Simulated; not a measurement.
# One crystal, many levels of theory: InSe/InSe (GaSe type bilayer), part 2 of 2

Wanted: a ladder of band gaps for InSe/InSe (GaSe type bilayer), from density functionals to G0W0.

Density functionals, hybrids and G0W0, plane waves, PAW. Known limits of the many-body steps: finite bands, screening cutoff and k mesh; no spin-orbit coupling in G0W0; d shells not analysed.

So far. Step 3 (PBEsol+SOC on the 6×6×1 mesh): Over mesh and listed points the gap is 1.105 eV, from k = (0.067, 0.067, 0.000) to k = Γ. The least direct gap found is 1.192 eV, at k = Γ. On the 6×6×1 mesh alone the same run gives 1.160 eV, so that mesh misses an edge of PBEsol+SOC: 1.160 − 1.105 = +0.055 eV. PBEsol+SOC against PBEsol: 1.105 − 1.125 = −0.020 eV, with the same mesh, set of files (read in its fully relativistic form for the spin-orbit run) and cutoff, and both edges at the same k points.

### Step 5. G0W0@PBEsol, 6×6×1 mesh, 1103 empty bands, screening to 80 eV, PAW set soft_1 files

G0W0 replaces the xc potential by a self-energy built once from the orbitals of the start. Levels are corrected in the window of bands that the input names, at points of the mesh.

This step: G0W0 on PBEsol, plane waves, PAW; PAW set soft_1.

File input.yaml:

```yaml
crystal:
  lattice:
    - [3.9571660273, 0.0, 0.0]
    - [-1.9785830136, 3.4270063066, 0.0]
    - [0.0, 0.0, 50.1]
  atoms:
    - { symbol: In, position: [0.3333333333, 0.6666666667, 0.4467282312] }
    - { symbol: In, position: [0.3333333333, 0.6666666667, 0.3917902105] }
    - { symbol: Se, position: [0.6666666667, 0.3333333333, 0.4725205434] }
    - { symbol: Se, position: [0.6666666667, 0.3333333333, 0.3659201593] }
    - { symbol: In, position: [0.0, 0.0, 0.6082083365] }
    - { symbol: In, position: [0.0, 0.0, 0.5532742496] }
    - { symbol: Se, position: [0.3333333333, 0.6666666667, 0.6340798407] }
    - { symbol: Se, position: [0.3333333333, 0.6666666667, 0.5275149066] }
  periodic: [true, true, false]
kpoints:
  mp_grid: { grid: [6, 6, 1] }
hamiltonian:
  xc: pbesol
  pseudopotentials: { kind: paw, paw: { folder: soft_1 }, xc_functional: pbe }
scf:
  occupations: { method: fixed }
  convergence: { dr2_threshold: 1.0e-10 }
gw:
  n_empty_bands: 1103
  ecut_chi: 80.0
  qp_bands: [v2, c2]
  qp_kpoints: band_edges
  screening: { model: contour_deformation }
```

Command:

```console
dft run input.yaml --threads 2 --pin off --max-ram 92160MiB --backend cuda --events-out ev --progress --plain --runs-dir out --devices 1 --max-vram 13GiB
```

Numbers of over 12 decimals in the logs are rounded to 6 here.

Log:

```text
GPUs: using 1 of 1 available (devices: 1).
[...]
GPU FFT provider: cuFFT
GPU libraries: cuBLAS 13.8.2, cuFFT 12.4.0, cuSOLVER 12.3.4
Crystal: 8 atoms, lattice volume = 679.418 Å³
Basis set: ecut = 420 eV, 13463 PW (Γ)
Bands: 70, of which v1, the nominal top of the filled ones, is band 58 counted from 1 (57 counted from 0)
Symmetry: 6 space group operations
[...]
k-points: 7 of 36 (time reversal used)
[...]
1    60     -3.1227   -10.6396    -3.4440   -14.6672  0.7604    -2.5307    -2.5390  root
[...]
6    57     -7.1524   -14.9599     1.3334   -13.0416  0.7489    -7.7483    -7.7374  root
     6    58     -6.9216   -15.6737     1.4417   -13.6749  0.7469    -7.4869    -7.4787  root
     6    59     -3.6496    -7.3079    -3.2405   -10.8652  0.7764    -3.3309    -3.3329  root
     6    60     -3.5263    -7.3022    -3.2353   -10.8507  0.7748    -3.2110    -3.2131  root
[key lines of the parts left out:]
SCF converged after 16 iterations
Free energy (F): -43802.498710 eV
Fermi energy:    -5.642978 eV
```

The job ended after 2 min (1 × NVIDIA H100 80GB HBM3 (shared by 6 runs) with 2 threads of AMD EPYC 7R13 (Zen 3), shared host; peak memory 4.8 GiB; 2.8 min of CPU time).

This step gave:

```
bands summed                                    : 1161
plane waves in the screening matrix             : 1051
G0W0 gap over the corrected points              : 2.086 eV
k of the valence top                            : 0, 0, 0
k of the conduction bottom                      : 0, 0, 0
starting gap on the mesh                        : 1.175 eV
Z at the valence top                            : 0.7532
Z at the conduction bottom                      : 0.7771
least direct G0W0 gap over the corrected points : 2.086 eV
```

Over 6 of 7 irreducible mesh points the G0W0 gap is 2.086 eV, direct, at k = Γ. The PBEsol gap of this run on the mesh is 1.175 eV. Other states bound it: the two that bound the G0W0 gap lie 1.231 eV apart in PBEsol, so state for state the correction is 2.086 − 1.231 = +0.855 eV, while gap against gap it is 2.086 − 1.175 = +0.911 eV.

### Step 6. All levels together

Each gap is the least one over the points named; times are wall times on shared hosts, not benchmarks. A G0W0 time includes the run's own self-consistent start. Runs with listed points see these and the mesh alone, so an edge that moves elsewhere is missed. Rows marked * are further runs, not shown as steps, whose inputs differ from the G0W0 step on the same start in the columns given; solver thresholds can differ too.

```
       level   mesh       files, cutoff  bands summed, screening                          points  gap (eV)            valence top  conduction bottom  least direct gap (eV)   time
      PBEsol  6×6×1  soft_1 PAW, 420 eV                        -                   mesh and path     1.125  (0.067, 0.067, 0.000)                  Γ                  1.231   16 s
  PBEsol+SOC  6×6×1  soft_1 PAW, 420 eV                        -          mesh and listed points     1.105  (0.067, 0.067, 0.000)                  Γ                  1.192   15 s
       HSE06  6×6×1  soft_1 PAW, 420 eV                        -          mesh and listed points     1.960  (0.067, 0.067, 0.000)                  Γ                  2.028  100 s
G0W0@PBEsol*  6×6×1  soft_1 PAW, 420 eV               508, 44 eV  6 of 7 irreducible mesh points     2.051  (0.000, 0.167, 0.000)                  Γ                  2.069   42 s
 G0W0@PBEsol  6×6×1  soft_1 PAW, 420 eV              1161, 80 eV  6 of 7 irreducible mesh points     2.086                      Γ                  Γ                  2.086  2 min
```

### Step 7. Outcome

```
PBEsol, over mesh and path                                           : 1.125 eV
PBEsol+SOC, over mesh and listed points                              : 1.105 eV
HSE06, over mesh and listed points                                   : 1.960 eV
G0W0@PBEsol (1161 bands, 6×6×1), over 6 of 7 irreducible mesh points : 2.086 eV
known limits                                                         : finite bands, screening cutoff and k mesh; no spin-orbit coupling in G0W0; d shells not analysed
```

**Reading.** The rows run from 1.105 eV (PBEsol+SOC) to 2.086 eV (G0W0@PBEsol (1161 bands, 6×6×1)). They differ in bands and screening cutoff of G0W0 and the points over which the gap was sought as well as in level, so only pairs that share these are like for like. PBEsol+SOC against PBEsol: 1.105 − 1.125 = −0.020 eV, with the same mesh, set of files (read in its fully relativistic form for the spin-orbit run) and cutoff, and both edges at the same k points. The spin-orbit run sees mesh and listed points alone, so its gap is an upper bound: the coupling can move an edge off these points, the more so as this crystal has no centre of inversion, and the change over the zone, its sign included where it is small, is not known. HSE06 against PBEsol: 1.960 − 1.125 = +0.835 eV, with the same mesh, files and cutoff, and both edges at the same k points. G0W0@PBEsol (1161 bands, 6×6×1) moves the gap of its own start on the mesh by 2.086 − 1.175 = +0.911 eV, with other states at the edges (they lie 1.231 eV apart at the start). Over mesh and path, PBEsol puts the valence top at k = (0.067, 0.067, 0.000), where no G0W0 correction was computed. The G0W0 gap over the whole zone is therefore not known from this run; at its settings it can only be equal to or under the 2.086 eV found, and no correction is carried over from another point. For the start itself the gap is 1.125 eV over mesh and path and 1.175 eV on the mesh of the G0W0 run. What spin-orbit coupling does to the G0W0 levels was not computed, so no sum with the G0W0 gap is formed. For G0W0@PBEsol: from 508 bands and 44 eV to 1161 bands and 80 eV the gap moves by 2.086 − 2.051 = +0.035 eV; bands and screening cutoff rise together, so their parts are not told apart. The states that bound the gap change along the series, so no limit is drawn and it is not known. The G0W0 runs are scalar-relativistic. One-shot GW is known to converge slowly in bands for compounds with shallow d shells. The cell holds In; the filling of the d shell and its place against the gap were not analysed here. No pair of G0W0 runs that differ in the mesh alone is shown (6×6×1 is a supercell whose nearest images lie 24 Å apart), so the error from the mesh is not known here. G0W0 is shown with one set of atomic data (soft_1 PAW), so the error from the files is not known here.

[Paths, hosts, dates, memory and timing lines, banners, echoed tables and standing remarks are left out of the program output.]

[Logs are printed without paths, hosts, clocks, repeated set-up lines and the standing remarks that a program may print on its own settings, such as how far it seeks lower states.]

[Runs of the session that timed out or met a known fault of the program may be left out.]

[Cells called generated may have been cut or substituted from an entry of the Crystallography Open Database or the Materials Project.]

[Hosts, paths, dates, database ids (printed as entryN), source tags and the programs' standing remarks are cut or masked in the printed files.]
